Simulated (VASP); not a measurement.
# Valley splitting and electron populations in diamond under biaxial (001) strain

Diamond has an indirect gap. Its conduction electrons sit in six equivalent valleys on the cube axes, between Γ and X. A stressed (001) layer separates the two valleys along its normal, z, from the four in its plane. This matters for an electron device because the z valleys show their light, transverse mass to a current in the plane.

Three things are asked. What is the shear deformation potential $\Xi_u$ in a computed strain series? What splitting does it predict at −2.0 % in-plane strain, a case kept out of the fit? How do the electrons divide among the valleys at 300 K under a biaxial process stress of 0.6 GPa, in tension?

| quantity | symbol | value | unit | origin |
| --- | --- | --- | --- | --- |
| strain along the normal [001] of the case to be predicted | $\varepsilon_\perp^*$ | 0.5560 | % | computed [1] |
| imposed in-plane strain of the case to be predicted | $\varepsilon_\parallel^*$ | −2 | % | imposed in the run |
| mean in-plane stress, tension positive | $\sigma^*$ | −26.1 | GPa | computed [1] |
| temperature | $T$ | 300 | K | chosen condition |
| process stress of the same kind, tension positive | $\sigma_c$ | 0.6 | GPa | chosen condition |

[1] Computed: VASP 6.6.1, plane waves and PAW, LDA, atoms relaxed at each strain.

Constants: $k_B$ = 8.6173×10⁻⁵ eV/K.

In the series below, $\varepsilon_\parallel$ is the imposed in-plane strain and $\varepsilon_\perp$ the relaxed strain along the normal. The splitting is $S=E(z)-E(x)$, and $\delta=\varepsilon_\perp-\varepsilon_\parallel$.

Biaxial (001) series: valley energies above the valence top at Γ; δ = ε⊥ − ε∥; S = E(z) − E(x) (computed: VASP 6.6.1, plane waves and PAW, TB-mBJ potential, no spin-orbit coupling, on cells and atoms relaxed with LDA; strains from the relaxation):

| ε∥ (%) | ε⊥ (%) | E(z) (eV) | E(x) (eV) | δ (%) | S (eV) | δ² | δ·S |
| --- | --- | --- | --- | --- | --- | --- | --- |
| −1.5 | 0.416 | 5.2433 | 4.7723 | 1.916 | 0.4710 | 3.671 | 0.9024 |
| −1.0 | 0.278 | 5.1589 | 4.8463 | 1.278 | 0.3126 | 1.633 | 0.3995 |
| −0.5 | 0.140 | 5.0736 | 4.9190 | 0.640 | 0.1546 | 0.410 | 0.0989 |
| 0.5 | −0.132 | 4.8038 | 4.9564 | −0.632 | −0.1526 | 0.399 | 0.0964 |
| 1.0 | −0.267 | 4.6198 | 4.9223 | −1.267 | −0.3025 | 1.605 | 0.3833 |
| 1.5 | −0.400 | 4.4396 | 4.8898 | −1.900 | −0.4502 | 3.610 | 0.8554 |
| sum |  |  |  |  |  | 11.328 | 2.7359 |

## Student's solution (contains a mistake)

The splitting is proportional to the strain, so I fit a straight line through the origin to the six rows:

$$k=\frac{\sum\delta S}{\sum\delta^2}=\frac{2.7359}{11.328}=0.2415\ \text{eV per \%}$$

One per cent is 0.01, so the deformation potential is

$$\Xi_u=100\times0.2415=24.15\ \text{eV}$$

For the new case the layer is strained by −2.0 % in its plane. Compression in the plane raises the z valleys, so there is a minus sign:

$$S^*=-\Xi_u\varepsilon_\parallel^*=-\frac{24.15\times(-2.000)}{100}=0.4830\ \text{eV}$$

## Tutor's comments: a dilation cannot split the valleys

The fit is right, and so is the sign of the splitting. The last line is wrong because it drops the strain along the normal. The slope was taken against $\delta$, but it is then multiplied by $\varepsilon_\parallel$ alone.

A limiting case exposes this. Under equal strain in all directions the crystal stays cubic and the six valleys stay level, yet $-\Xi_u\varepsilon_\parallel$ would split them. The table gives a second warning: the splitting is already 0.4710 eV at −1.5 %, and twice the value at −1.0 % exceeds 0.6 eV. The wrong answer looks plausible only because diamond responds weakly along the free direction.

## Strain along the valley axis

To first order in strain, Herring and Vogt's expression for the shift of a valley with axis $\hat a_i$ is

$$\Delta E_i=\Xi_d\,\mathrm{Tr}\,\varepsilon+\Xi_u\,\hat a_i\cdot\varepsilon\cdot\hat a_i$$

The last product is $\varepsilon_\perp$ for the z valleys and $\varepsilon_\parallel$ for those along x and y. The trace term is common to all six and drops out of the difference:

$$S=\Xi_u(\varepsilon_\perp-\varepsilon_\parallel)=\Xi_u\delta$$

The valence top, from which the energies are counted, drops out too. This is useful, because strain of either sign splits the degenerate valence top and lifts its upper branch relative to the mean. This lift makes $E(x)$ turn over between the compressive and the tensile rows, while $S$ runs smoothly through zero. It is only part of the change in $E(x)$, which also contains the valleys' own shift, $\Xi_d\,\mathrm{Tr}\,\varepsilon+\Xi_u\varepsilon_\parallel$, and the shift of the mean valence level.

A term in $\delta^2$ would add to the fitted slope an amount proportional to $\sum\delta^3/\sum\delta^2$. The rows lie almost symmetrically about zero, so this nearly vanishes and 24.15 eV is the slope near rest.

## The splitting at −2.0 %

With both strains in place,

$$\delta^*=0.5560-(-2.000)=2.556\ \%$$

$$S^*=\Xi_u\delta^*=\frac{24.15\times2.556}{100}=0.6173\ \text{eV}$$

This case lies beyond the fitted range, so the second-order term deserves a look. The rows at −1.0 % and +1.0 %, each taken alone, give

$$\Xi_u^{(c)}=100\times\frac{0.3126}{1.278}=24.46\ \text{eV},\qquad \Xi_u^{(t)}=100\times\frac{-0.3025}{-1.267}=23.88\ \text{eV}$$

The ratio $S/\delta$ is thus larger under in-plane compression. A straight line through these two values, continued to $\delta^*$, gives

$$\Xi_u(\delta^*)=23.88+(24.46-23.88)\times\frac{2.556-(-1.267)}{1.278-(-1.267)}=23.88+0.5800\times\frac{3.823}{2.545}=24.75\ \text{eV}$$

$$S^{*(2)}=\frac{24.75\times2.556}{100}=0.6326\ \text{eV}$$

## From stress to splitting

A process is specified by stress rather than strain. The computed in-plane stresses on either side of rest supply the conversion.

Rows of the tested kind either side of rest (computed: VASP 6.6.1, plane waves and PAW, LDA, atoms relaxed at each strain):

| imposed strain (%) | δ (%) | σ (GPa, tension +) |
| --- | --- | --- |
| −1.0 | 1.278 | −12.579 |
| 1.0 | −1.267 | 11.697 |

The difference between the two rows gives the slope near zero stress. Since 1 eV × 1 % is 10 meV,

$$\frac{\mathrm dS}{\mathrm d\sigma}=10\times24.15\times\frac{-1.267-1.278}{11.697-(-12.579)}=10\times24.15\times\frac{-2.545}{24.28}=-25.3\ \text{meV/GPa}$$

For the process stress, taken as a linear response,

$$S_c=\frac{-25.3\times0.6000}{1000}=-0.0152\ \text{eV}$$

The z valleys are now the lower set. The −2.0 % case carries −26.1 GPa, more than forty times this stress in magnitude, so the drift of $\Xi_u$ is negligible here.

## Sharing out the electrons

With Boltzmann statistics and equal density-of-states masses, each set is populated in proportion to its number of valleys times its Boltzmann factor. The numbers are two and four, or one to two:

$$f=\frac{e^{-S_c/k_BT}}{e^{-S_c/k_BT}+2}$$

The thermal energy and the Boltzmann factor are

$$k_BT=8.6173\times10^{-5}\times300=0.02585\ \text{eV}$$

$$e^{-S_c/k_BT}=\exp\left(\frac{0.0152}{0.02585}\right)=1.800$$

The share in the z valleys is therefore

$$f=\frac{1.800}{1.800+2}=0.474$$

Without stress it would be one third. The effective density of states, counted from the lower set and divided by its unstrained value, is

$$\frac{N_c'}{N_c}=\frac{1+2/1.800}{3}=0.704$$

Boltzmann statistics suit ordinary n-type diamond, whose deep donors release few electrons at room temperature. In a degenerate channel the Fermi level, not $k_BT$, sets the scale for repopulation, and the same stress moves a smaller share.

| step | symbol | value | unit |
| --- | --- | --- | --- |
| slope of the splitting against δ | $k$ | 0.2415 | eV per % |
| shear deformation potential | $\Xi_u$ | 24.15 | eV |
| the same from the row at ε∥ = −1.0 % alone | $\Xi_u^{(c)}$ | 24.46 | eV |
| and from the row at ε∥ = 1.0 % alone | $\Xi_u^{(t)}$ | 23.88 | eV |
| shear measure of the case to be predicted, strain along the normal or axis less strain across it | $\delta^*$ | 2.556 | % |
| predicted splitting E(z) − E(x) | $S^*$ | 0.6173 | eV |
| splitting for each GPa of in-plane stress, near rest | $\mathrm dS/\mathrm d\sigma$ | −25.3 | meV/GPa |
| Ξ_u carried along the line through the two single-row values to δ* | $\Xi_u(\delta^*)$ | 24.75 | eV |
| splitting with this drift (second order in δ) | $S^{*(2)}$ | 0.6326 | eV |
| thermal energy | $k_BT$ | 0.02585 | eV |
| splitting under the chosen stress | $S_c$ | −0.0152 | eV |
| Boltzmann factor of the first set against the second | $e^{-S_c/k_BT}$ | 1.800 | – |
| share of the electrons in the z set (a third without strain) | $f$ | 0.474 | – |
| effective density of states counted from the lower set, over the unstrained value | $N_c'/N_c$ | 0.704 | – |

## Comparison with the withheld case

The reference is a full TB-mBJ calculation of the −2.0 % case, made in the same way as the fitted rows.

| quantity | by hand | reference | unit | hand value less reference |
| --- | --- | --- | --- | --- |
| valley splitting E(z) − E(x), biaxial strain in the (001) plane, imposed strain −2.0 % | 0.6173 | 0.6317 (a) | eV | −0.014 (−2.3 %) |
| the same, with the drift of Ξ_u | 0.6326 | 0.6317 (a) | eV | +9.0×10⁻⁴ (+0.1 %) |

(a) Full calculation of the withheld case: VASP 6.6.1, plane waves and PAW, TB-mBJ potential, no spin-orbit coupling, on cells and atoms relaxed with LDA.

The linear estimate is low by 2.3 %. The rise of $S/\delta$ under compression accounts for the sign and the size of this miss, as the second estimate shows.

That second estimate agrees with the reference to within the scatter of the series. The rows at −0.5 % and +0.5 % give ratios of 24.16 and 24.15 eV, where the straight line would set them about 0.3 eV apart. That is a departure of roughly 1 meV in each splitting, as large as the remaining difference.

The comparison supports a nearly linear growth of the splitting out to −2.0 %. Beyond the fitted range it covers compression only; a case at +2.0 % was also computed but is left out here. It is no separate test of the difference $\varepsilon_\perp-\varepsilon_\parallel$, because the two strains stay nearly proportional throughout this series; that form rests on the symmetry argument above. Because both sides use TB-mBJ, the comparison also leaves open how close $\Xi_u$ itself is to that of real diamond.

## The input that limits the accuracy

The input with the least support here is $\Xi_u$. TB-mBJ is a model potential aimed at gaps, and nothing in the tables measures its error in a deformation potential. The strain series was also set up for valley energies with the r2SCAN functional, but these are left out, so the dependence on the functional is not shown either. What can be given is the sensitivity. The splitting is proportional to $\Xi_u$, so at −2.0 % every 10 % of error in $\Xi_u$ shifts it by about 0.06 eV. Any error in $\Xi_u$ above 2.3 % already outweighs the miss of the linear law.

The electron share is less sensitive. Differentiating $f$ gives

$$\frac{\mathrm df}{\mathrm d\ln\Xi_u}=f(1-f)\,\frac{|S_c|}{k_BT}\approx0.15$$

Each 10 % of change in $\Xi_u$ therefore moves the share by only about 0.015. The 10 % is a unit for scaling and sets no bound on the error, so the distance of 0.474 from the share in real diamond stays open. An error in the process stress acts in the same proportion, since $S_c$ contains the product of the two.

Measured cost of this study's runs, whether or not they are used above (VASP, C, 2 atoms, cutoff 600 eV), on shared hosts:

| run | level | k-mesh | hardware | runs | wall time |
| --- | --- | --- | --- | --- | --- |
| cell relaxation | LDA | 14×14×14 | 8 MPI ranks of Intel Xeon 6975P-C (Granite Rapids) | 2 | 1.6 to 2.4 s each |
| relaxation of atoms | LDA | 14×14×14 | 2 MPI ranks of Intel Xeon 6975P-C (Granite Rapids) | 16 | 2.8 to 6.4 s each |
| SCF and bands | TB-mBJ | 11×11×11 | 2 MPI ranks of Intel Xeon 6975P-C (Granite Rapids) | 8 | 10 to 12 s each |
| SCF and bands | r2SCAN | 11×11×11 | 2 MPI ranks of Intel Xeon 6975P-C (Granite Rapids) | 8 | 12 to 14 s each |
